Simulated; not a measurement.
# Cl-SnSn-Cl chair monolayer in a perpendicular field

Aim: how the Cl-SnSn-Cl chair monolayer screens a field along its normal, and what the field does to its bands. A positive field points along +c.

Main program and level: unnamed code; plane-wave DFT, PBE-D4, built-in PAW, in the first sound run; inputs show where later runs differ.

## 1. Set-up

The cell holds 4 atoms: 2 Cl and 2 Sn. Cell: a = 4.587 Å, b = 4.587 Å, c = 42.447 Å, α = 90.0°, β = 90.0°, γ = 120.0°. Vacuum lies along c.

## 2. Relaxing the slab

The starting cell is a guess, so the in-plane lattice and the atoms are relaxed first, with the slab cut off from its images along the normal.

Contents of input.yaml:

```yaml
crystal:
  lattice:
    - [4.587, 0.0, 0.0]
    - [-2.2935, 3.9724585272, 0.0]
    - [0.0, 0.0, 42.4466666658]
  atoms:
    - { symbol: Cl, position: [0.6666666667, 0.3333333333, 0.4323072091] }
    - { symbol: Sn, position: [0.6666666667, 0.3333333333, 0.4890843411] }
    - { symbol: Sn, position: [0.3333333333, 0.6666666667, 0.5109156589] }
    - { symbol: Cl, position: [0.3333333333, 0.6666666667, 0.5676927909] }
  periodic: [true, true, false]
kpoints:
  mp_grid: { grid: [12, 12, 1] }
hamiltonian:
  xc: pbe
  dispersion: d4
scf:
  occupations: { method: fermi_dirac, width: 0.05 }
  convergence: { dr2_threshold: 1.0e-09 }
relax:
  f_tol: 0.004
  max_steps: 90
  cell: {}
output:
  write_potential: true
  write_density: true
  volumetric_format: npy
```

On the command line:

```sh
dft run input.yaml --threads 2 --pin off --max-ram 3072MiB --backend cpu --events-out ev --progress --plain --runs-dir out
```

Numbers of over 12 decimals in the logs are rounded to 6 here.

The log of the run:

```text
Warning: relax.cell: scf.convergence.dr2_threshold = 1e-9 eV is looser than the 1.61317960664e-10 eV advised for a relaxation that steers and ends on the stress (1e-10 eV for each atom of the cell: 4, times the square of relax.cell.stress_2d_tol = 0.05 N/m over 15.7 Å (the atoms' height at the walk's start and 5 Å past either face), 3.175e-2 GPa, over a crystal's default 0.05). What an SCF threshold leaves in a stress goes as its square root, and in the free energy as the threshold itself, and one threshold admits the most on a small cell: [figures from the program's tests cut] Set scf.convergence.dr2_threshold to 1.61317960664e-10 eV or tighter. [rest of the remark cut]
Engine: dft, x86_64-unknown-linux-gnu
Pseudopotentials: kind: paw
Pseudopotential: Cl, paw, valence charge 7, recommended cutoff 420 eV (normal), Cl.paw
Pseudopotential: Sn, paw, valence charge 14, recommended cutoff 420 eV (normal), Sn.paw
Functional definition: PBE
  parameter kappa = 0.804
  parameter beta = 0.066725
  exchange = pbe_x(kappa = kappa, mu = beta*pi^2/3)
  correlation = pbe_c(beta = beta)
Crystal: 4 atoms, lattice volume = 773.449 Å³
Basis set: ecut = 420 eV, 15255 PW (Γ), exchange–correlation on 64×64×576 points (8 copies of the dense FFT grid, shifted against one another)
Bands: 26, of which v1, the nominal top of the filled ones, is band 21 counted from 1 (20 counted from 0)
Symmetry: 12 space group operations
Space group: P-3m1 (ITA 164), of the structure as read, at distance tolerance 9.2e-5 Å
k-points: 19 of 144
Non-local potential: Cl, projectors of the file, l = 0: 2, l = 1: 2, l = 2: 2
Non-local potential: Sn, projectors of the file, l = 0: 2, l = 1: 2, l = 2: 2, l = 3: 2
PAW form: soft (Blöchl's): semilocal exchange-correlation on the pseudo side does not see the compensation charge
PAW one-centre angular grid: Cl, 110 points (default); XC on 64 Gauss nodes
PAW one-centre angular grid: Sn, 590 points (default); XC on 64 Gauss nodes
Initial density: superposition of atomic densities (neutral atoms: chi_scale 0, normalization atom), corrected by the library's trained network
Initial wavefunctions: pseudopotential atomic-orbital guess
Functional: x = pbe(κ = 0.804, μ = 0.219515), c = pbe(β = 0.066725)
SCF iter   1: F=—  HF=-14210.227670 eV  |F-HF|=—  |Δ(HF+E_count)|=         —  Δρ=1.90e-3  dr2=1.53e-1  ethr=1.77e-3  ⟨swp⟩=16.7  Hψ=4167  notcnv=0
preconditioner: auto → Resta (q_TF=auto, 1.679 Å⁻¹)  ε∞=1.6  [insulator: Δε(μ)=0.225 eV  Ē_g=7.082 eV  σ=0.050 eV  W_gap=0.79  n_scr=64 (ndim 8)  ℏωp=5.7 eV  f_vac=0.791  D(μ)=0.08/eV (n_scr^D=0)  ε∞_Penn≈1.6  vacuum switching on, ρ_ref=3.6e-3 e/Å³]
SCF iter   2: F=—  HF=-14210.199824 eV  |F-HF|=—  |Δ(HF+E_count)|=   2.78e-2  Δρ=1.33e-3  dr2=2.89e-2  ethr=3.65e-4  ⟨swp⟩=4.3  Hψ=1035  notcnv=0  defer=8
preconditioner: auto → LDOS  [insulator: Δε(μ)=0.184 eV  Ē_g=7.271 eV  σ=0.050 eV  W_gap=0.70  n_scr=64 (ndim 8)  ℏωp=5.7 eV  f_vac=0.791  D(μ)=0.10/eV (n_scr^D=2)  ε∞_Penn≈1.6  β→1.0]
SCF iter   3: F=—  HF=-14210.193074 eV  |F-HF|=—  |Δ(HF+E_count)|=   6.75e-3  Δρ=2.02e-4  dr2=3.25e-4  ethr=6.88e-5  ⟨swp⟩=2.9  Hψ=797  notcnv=0  defer=8
SCF iter   4: F=—  HF=-14210.193142 eV  |F-HF|=—  |Δ(HF+E_count)|=   6.81e-5  Δρ=5.45e-5  dr2=2.77e-5  ethr=7.74e-7  ⟨swp⟩=3.6  Hψ=1117  notcnv=0  defer=8
SCF iter   5: F=—  HF=-14210.193172 eV  |F-HF|=—  |Δ(HF+E_count)|=   3.02e-5  Δρ=2.04e-5  dr2=4.49e-6  ethr=6.59e-8  ⟨swp⟩=3.0  Hψ=1016  notcnv=0  defer=8
SCF iter   6: F=—  HF=-14210.193169 eV  |F-HF|=—  |Δ(HF+E_count)|=   2.96e-6  Δρ=5.19e-6  dr2=1.80e-7  ethr=1.07e-8  ⟨swp⟩=3.2  Hψ=1076  notcnv=0  defer=8
SCF iter   7: F=—  HF=-14210.193304 eV  |F-HF|=—  |Δ(HF+E_count)|=   1.35e-4  Δρ=1.07e-6  dr2=8.80e-9  ethr=4.29e-10  ⟨swp⟩=3.1  Hψ=1068  notcnv=0  defer=8
SCF iter   8: F=-14210.193304 eV  HF=-14210.193304 eV  |F-HF|=3.81e-9  |Δ(HF+E_count)|=   3.62e-8  Δρ=2.85e-7  dr2=4.82e-10  ethr=2.38e-12  ⟨swp⟩=12.8  Hψ=4083  notcnv=0
SCF 1 converged in 8 iterations: F = -14210.193304 eV  dr2 = 4.82e-10
  greatest PAW one-centre occupation: 0.991 electrons in one spin orbital (limit 2), on the Sn atom at site 2 (counted from 0), in its partial waves of l = 2
relax step   1: F+E_penalty+E_count = -14210.19330444 eV  Δ(F+E_penalty+E_count) = +0.000e0 eV  max|allowed force component| = 6.718e-1 eV/Å  Δτ_max = 0.0000 Å  P = +1.613 N/m  Ω = 773.449 Å³  fix = [c, alpha, beta]  reactions: c +0.000 N/m  (8 SCF iters, accepted)
Crystal: 4 atoms, lattice volume = 797.596 Å³
Basis set: ecut = 420 eV, 15627 PW (Γ), exchange–correlation on 64×64×576 points (8 copies of the dense FFT grid, shifted against one another)
Initial density: handed on by an earlier stage of this run
Initial wavefunctions: those handed on with the density
iter 1 solved again at ethr=3.37e-4 eV; its pass at ethr=3.10e-3 eV (dr2=1.41e-1 eV) is discarded
SCF iter   1: F=—  HF=-14210.304761 eV  |F-HF|=—  |Δ(HF+E_count)|=         —  Δρ=4.82e-3  dr2=1.47e-1  ethr=3.37e-4  ⟨swp⟩=2.1  Hψ=3957  notcnv=0
preconditioner: auto → LDOS  [insulator: Δε(μ)=0.871 eV  Ē_g=7.484 eV  σ=0.050 eV  W_gap=0.62  n_scr=76 (ndim 8)  ℏωp=5.6 eV  f_vac=0.804  D(μ)=0.21/eV (n_scr^D=2)  ε∞_Penn≈1.6  β→1.0]
SCF iter   2: F=—  HF=-14210.337387 eV  |F-HF|=—  |Δ(HF+E_count)|=   3.26e-2  Δρ=3.48e-3  dr2=2.15e-1  ethr=3.37e-4  ⟨swp⟩=4.8  Hψ=1099  notcnv=0
SCF iter   3: F=—  HF=-14210.272536 eV  |F-HF|=—  |Δ(HF+E_count)|=   6.49e-2  Δρ=7.37e-4  dr2=6.93e-3  ethr=3.37e-4  ⟨swp⟩=4.3  Hψ=1027  notcnv=0  defer=1
SCF iter   4: F=—  HF=-14210.271110 eV  |F-HF|=—  |Δ(HF+E_count)|=   1.43e-3  Δρ=2.16e-4  dr2=5.74e-4  ethr=1.65e-5  ⟨swp⟩=3.0  Hψ=965  notcnv=0  defer=3
SCF iter   5: F=—  HF=-14210.270955 eV  |F-HF|=—  |Δ(HF+E_count)|=   1.55e-4  Δρ=3.30e-5  dr2=4.57e-6  ethr=1.37e-6  ⟨swp⟩=2.7  Hψ=803  notcnv=0  defer=3
SCF iter   6: F=—  HF=-14210.270936 eV  |F-HF|=—  |Δ(HF+E_count)|=   1.90e-5  Δρ=9.52e-6  dr2=5.13e-7  ethr=1.09e-8  ⟨swp⟩=3.5  Hψ=1127  notcnv=0  defer=3
SCF iter   7: F=—  HF=-14210.271079 eV  |F-HF|=—  |Δ(HF+E_count)|=   1.43e-4  Δρ=3.12e-6  dr2=4.22e-8  ethr=1.22e-9  ⟨swp⟩=3.0  Hψ=992  notcnv=0  defer=3
SCF iter   8: F=—  HF=-14210.271079 eV  |F-HF|=—  |Δ(HF+E_count)|=   8.68e-8  Δρ=4.03e-7  dr2=1.07e-9  ethr=1.00e-10  ⟨swp⟩=3.1  Hψ=1044  notcnv=0  defer=3
SCF iter   9: F=-14210.271080 eV  HF=-14210.271080 eV  |F-HF|=3.73e-9  |Δ(HF+E_count)|=   1.61e-8  Δρ=1.01e-7  dr2=4.59e-11  ethr=2.38e-12  ⟨swp⟩=12.2  Hψ=3965  notcnv=0
SCF 2 converged in 9 iterations: F = -14210.271080 eV  dr2 = 4.59e-11
[...]
SCF iter   2: F=—  HF=-14210.337464 eV  |F-HF|=—  |Δ(HF+E_count)|=   3.16e-3  Δρ=9.42e-4  dr2=1.65e-2  ethr=2.74e-5  ⟨swp⟩=3.5  Hψ=1153  notcnv=0
SCF iter   3: F=—  HF=-14210.332736 eV  |F-HF|=—  |Δ(HF+E_count)|=   4.73e-3  Δρ=2.30e-4  dr2=8.15e-4  ethr=2.74e-5  ⟨swp⟩=2.7  Hψ=837  notcnv=0
SCF iter   4: F=—  HF=-14210.332601 eV  |F-HF|=—  |Δ(HF+E_count)|=   1.34e-4  Δρ=5.08e-5  dr2=2.74e-5  ethr=1.94e-6  ⟨swp⟩=3.0  Hψ=834  notcnv=0
SCF iter   5: F=—  HF=-14210.332579 eV  |F-HF|=—  |Δ(HF+E_count)|=   2.29e-5  Δρ=1.04e-5  dr2=8.04e-7  ethr=6.51e-8  ⟨swp⟩=3.1  Hψ=1029  notcnv=0
SCF iter   6: F=—  HF=-14210.332720 eV  |F-HF|=—  |Δ(HF+E_count)|=   1.42e-4  Δρ=3.39e-6  dr2=6.87e-8  ethr=1.91e-9  ⟨swp⟩=2.8  Hψ=1023  notcnv=0
SCF iter   7: F=—  HF=-14210.332721 eV  |F-HF|=—  |Δ(HF+E_count)|=   3.77e-7  Δρ=9.10e-7  dr2=4.47e-9  ethr=1.64e-10  ⟨swp⟩=3.3  Hψ=1091  notcnv=0
SCF iter   8: F=-14210.332721 eV  HF=-14210.332721 eV  |F-HF|=3.87e-9  |Δ(HF+E_count)|=   5.86e-8  Δρ=1.26e-7  dr2=1.22e-10  ethr=2.38e-12  ⟨swp⟩=12.4  Hψ=3910  notcnv=0
SCF 3 converged in 8 iterations: F = -14210.332721 eV  dr2 = 1.22e-10
relax step   3: F+E_penalty+E_count = -14210.33272061 eV  Δ(F+E_penalty+E_count) = -6.164e-2 eV  max|allowed force component| = 1.158e-1 eV/Å  Δτ_max = 0.0476 Å  P = +0.965 N/m  Ω = 816.711 Å³  energy of the carried Pulay correction = -9.172e-4 eV  fix = [c, alpha, beta]  reactions: c +0.000 N/m  (8 SCF iters, accepted)
[...]
relax step   4: F+E_penalty+E_count = -14210.35839975 eV  Δ(F+E_penalty+E_count) = -2.568e-2 eV  max|allowed force component| = 1.141e-1 eV/Å  Δτ_max = 0.0043 Å  P = +0.282 N/m  Ω = 845.002 Å³  energy of the carried Pulay correction = -1.491e-3 eV  fix = [c, alpha, beta]  reactions: c +0.000 N/m  (8 SCF iters, accepted)
[...]
relax step   5: F+E_penalty+E_count = -14210.36352821 eV  Δ(F+E_penalty+E_count) = -5.128e-3 eV  max|allowed force component| = 3.040e-3 eV/Å  Δτ_max = 0.0224 Å  P = +0.041 N/m  Ω = 862.001 Å³  energy of the carried Pulay correction = -1.826e-3 eV  fix = [c, alpha, beta]  reactions: c +0.000 N/m  (7 SCF iters, accepted)
[...]
relax step   6: F+E_penalty+E_count = -14210.36585196 eV  Δ(F+E_penalty+E_count) = -2.324e-3 eV  max|allowed force component| = 4.409e-3 eV/Å  Δτ_max = 0.0000 Å  P = +0.047 N/m  Ω = 862.001 Å³  fix = [c, alpha, beta]  reactions: c +0.000 N/m  stress off target by 4.71e-2 N/m on what of the cell is left free  SCF on the basis re-selected at this cell (its energy is not comparable with the rows above)  (5 SCF iters)
[...]
relax step   7: F+E_penalty+E_count = -14210.36585497 eV  Δ(F+E_penalty+E_count) = -3.005e-6 eV  max|allowed force component| = 7.651e-5 eV/Å  Δτ_max = 0.0008 Å  P = +0.043 N/m  Ω = 862.001 Å³  fix = [c, alpha, beta]  reactions: c +0.000 N/m  (5 SCF iters, accepted)
iter 1 solved again at ethr=9.93e-7 eV; its pass at ethr=3.10e-3 eV (dr2=4.17e-4 eV) is discarded
SCF iter   1: F=—  HF=-14210.365869 eV  |F-HF|=—  |Δ(HF+E_count)|=         —  Δρ=9.29e-7  dr2=4.74e-9  ethr=9.93e-7  ⟨swp⟩=5.2  Hψ=5711  notcnv=0
eigensolver tolerance schedule: the retry pair's looser diagonalisation over-reported the residual by 87910.19 of it (diagonalisation noise at an unbounded share of the residual, at the tolerance the schedule requests for it); recorded, not acted on — ethr = c·dr2/N_el stays at c = 1.0e-1
SCF iter   2: F=—  HF=-14210.365855 eV  |F-HF|=—  |Δ(HF+E_count)|=   1.44e-5  Δρ=1.24e-6  dr2=1.71e-8  ethr=1.13e-11  ⟨swp⟩=7.1  Hψ=2326  notcnv=0
SCF iter   3: F=—  HF=-14210.365855 eV  |F-HF|=—  |Δ(HF+E_count)|=   2.97e-9  Δρ=5.57e-7  dr2=1.01e-9  ethr=1.13e-11  ⟨swp⟩=3.0  Hψ=991  notcnv=0
SCF iter   4: F=-14210.365855 eV  HF=-14210.365855 eV  |F-HF|=8.19e-11  |Δ(HF+E_count)|=  6.82e-10  Δρ=3.87e-7  dr2=6.97e-10  ethr=2.38e-12  ⟨swp⟩=17.3  Hψ=4212  notcnv=0
SCF 8 converged in 4 iterations: F = -14210.365855 eV  dr2 = 6.97e-10
relax step   8: F+E_penalty+E_count = -14210.36585497 eV  Δ(F+E_penalty+E_count) = +1.037e-10 eV  max|allowed force component| = 7.663e-5 eV/Å  Δτ_max = 0.0000 Å  P = +0.043 N/m  Ω = 862.001 Å³  fix = [c, alpha, beta]  reactions: c +0.000 N/m  stress off target by 4.32e-2 N/m on what of the cell is left free  SCF on the basis re-selected at this cell (its energy is not comparable with the rows above)  (4 SCF iters)
basis re-selected at this cell: Δ(F+E_penalty+E_count) = +1.037e-10 eV, ΔP = -0.000 N/m vs the last step (what re-selecting the basis moved, of the pressure what is left beyond the Pulay correction that the steps carried, after the strain that the cell walked since its last selection, with what the two solves' SCF thresholds leave and, on support functions, any second-order correction that the steps lacked; it is no  [...]
WARN: The output density's exchange-correlation potential varies sharply where the density is thin. Do not read a vacuum level from v_tot or v_xc, or from such a field of the output density. On a cell that repeats whose density bears no net charge and no dipole along the vacuum's axis use v_es (v_loc + v_h of the components); under efield.dipole_correction with no amplitude use v_es + v_field, which holds any externa [...]
SCF converged after 4 iterations
Free energy (F): -14210.365855 eV
Harris-Foulkes:  -14210.365855 eV  (|F-HF|=8.19e-11)
Internal energy: -14210.363863 eV  (E = F + TS)
E sigma→0 (E₀):  -14210.364859 eV
Entropy (-TS):   -0.001992 eV (-0.498 meV/atom)
Fermi energy:    -6.357752 eV
--- Per-component energies (eV) ---
  E_band       = -812.905205
  E_kinetic    = 693.352063
  E_local      = -71820.029046  (includes V_loc(G=0)·N_el)
  E_nonlocal   = -6.703390
  E_hartree    = 35730.813148
  E_xc         = -976.497082
  E_vxc        = -432.361820  (∫ρ·V_xc dr)
  E_paw        = -9594.006485  (= ΣΔE_a)
  E_vpaw       = -708.787616  (= ΣTr[D̂ρ^β])
  E_aug_tail   = 0.000180  (compensation charges beyond the density's cutoff)
  E_ewald      = 31763.303084
  E_disp       = -0.596337  (pairwise vdW)
  E_smearing   = -0.001992  (= −TS)
  E_closure    = 0.000000  (closes the sum)
  Σ components = -14210.365855   (vs F -14210.365855, Δ=0.00e0)
--- Forces (eV/Å), atoms counted from 1 ---
  atom   1  Cl     0.00000000     0.00000000     0.00007663
  atom   2  Sn     0.00000000     0.00000000     0.00006233
  atom   3  Sn     0.00000000    -0.00000000    -0.00006233
  atom   4  Cl     0.00000000    -0.00000000    -0.00007663
  max |Σ_I F_I| component: 1.91e-17 eV/Å
--- 2D stress c σ (N/m, compression-positive) ---
        0.043239       0.000000      -0.000000
       -0.000000       0.043239      -0.000000
       -0.000000      -0.000000       0.000000
  P = ½ c Tr σ = 0.0432 N/m
--- Band table (eV; the first three rows and the last of 19) ---
  k-point 0: bands = [... 17 lower, -8.5303, -8.5303, -6.8169, -6.4043, -6.4043, -4.5135, -3.1349, -3.1349, ... 1 higher]
  k-point 1: bands = [... 17 lower, -8.5434, -8.5328, -7.3782, -6.4884, -5.7734, -4.4645, -3.1576, -2.9385, ... 1 higher]
  k-point 2: bands = [... 17 lower, -8.5782, -8.5409, -7.8845, -6.6817, -5.1702, -4.3252, -2.9987, -2.4194, ... 1 higher]
  k-point 18: bands = [... 17 lower, -8.7463, -8.5170, -8.5170, -7.7708, -2.9860, -2.9860, -2.0042, -2.0042, ... 1 higher]
  the weakly bound empty levels are not read free of the cell's end (no_gap_told)
--- Relaxed structure (6 steps of the walk, 6 accepted, 2 SCFs on fresh bases) ---
  F+E_penalty+E_count = -14210.36585497 eV   max|allowed force component| = 7.663e-5 eV/Å   (the final SCF, on the basis selected at the relaxed cell)
  cell:  # Å, volume = 862.0014 Å³
    - [4.842469, 0.0, 0]
    - [-2.421235, 4.193701, 0]
    - [0, 0, 42.4466666658]
  atoms:
    - { symbol: Cl, position: [0.666667, 0.333333, 0.436071] }
    - { symbol: Sn, position: [0.666667, 0.333333, 0.491904] }
    - { symbol: Sn, position: [0.333333, 0.666667, 0.508096] }
    - { symbol: Cl, position: [0.333333, 0.666667, 0.563929] }
```

The job ended after 1.7 min (2 threads of AMD EPYC 7B13 (Zen 3), shared host; peak memory 1.1 GiB; 3.1 min of CPU time).

The steps of the relaxation:

```
step  energy less that of the first step (eV)  largest force component (eV/Å)  volume (Å³)
   1                                   0.0000                          0.6718       773.45
   2                                  -0.0778                          0.3076       797.60
   3                                  -0.1394                          0.1158       816.71
   4                                  -0.1651                          0.1141       845.00
   5                                  -0.1702                          0.0030       862.00
  6*                                  -0.1725                          0.0044       862.00
   7                                  -0.1726                          0.0001       862.00
  8*                                  -0.1726                          0.0001       862.00
```

Relaxation steps marked * repeat the geometry before them on a plane-wave basis chosen anew for their cell, so energy and pressure can jump there.

The run keeps the 12 symmetry operations that it works with, so distortions that break them were not tested.

```csv
cell as run,before,after,change
a (Å),4.587,4.842,+5.6 %
b (Å),4.587,4.842,+5.6 %
```

The atoms that moved most (Å, along periodic axes as changes of fractional coordinates times the final cell, across vacuum about the mean position):

| atom | dx | dy | dz | length |
| --- | --- | --- | --- | --- |
| Cl1 | 0.000 | 0.000 | 0.160 | 0.160 |
| Cl4 | 0.000 | 0.000 | -0.160 | 0.160 |
| Sn3 | 0.000 | 0.000 | -0.120 | 0.120 |
| Sn2 | 0.000 | 0.000 | 0.120 | 0.120 |

Final coordinates:

```xyz
4
Lattice="4.8425 0.0000 0.0000 -2.4212 4.1937 0.0000 0.0000 0.0000 42.4467" Properties=species:S:1:pos:R:3
Cl    2.4212    1.3979   18.5098
Sn    2.4212    1.3979   20.8797
Sn    0.0000    2.7958   21.5670
Cl    0.0000    2.7958   23.9369
```

Numbers from this step:

```
energy at zero smearing : -14210.3649 eV
```

The lattice constant a goes from 4.587 to 4.842 Å.

(Part 1 of 3 ends here.)

[Logs are printed without paths, hosts, clocks, repeated set-up lines and the standing remarks that a program may print on its own settings, such as how far it seeks lower states.]

[Hosts, paths, dates, database ids (printed as entryN), source tags and the programs' standing remarks are cut or masked in the printed files.]

[Maps of the electrostatic potential energy from the program leave out the sawtooth potential of an applied field or a dipole correction, so their vacuum need not be flat; planar profiles and work functions include it.]
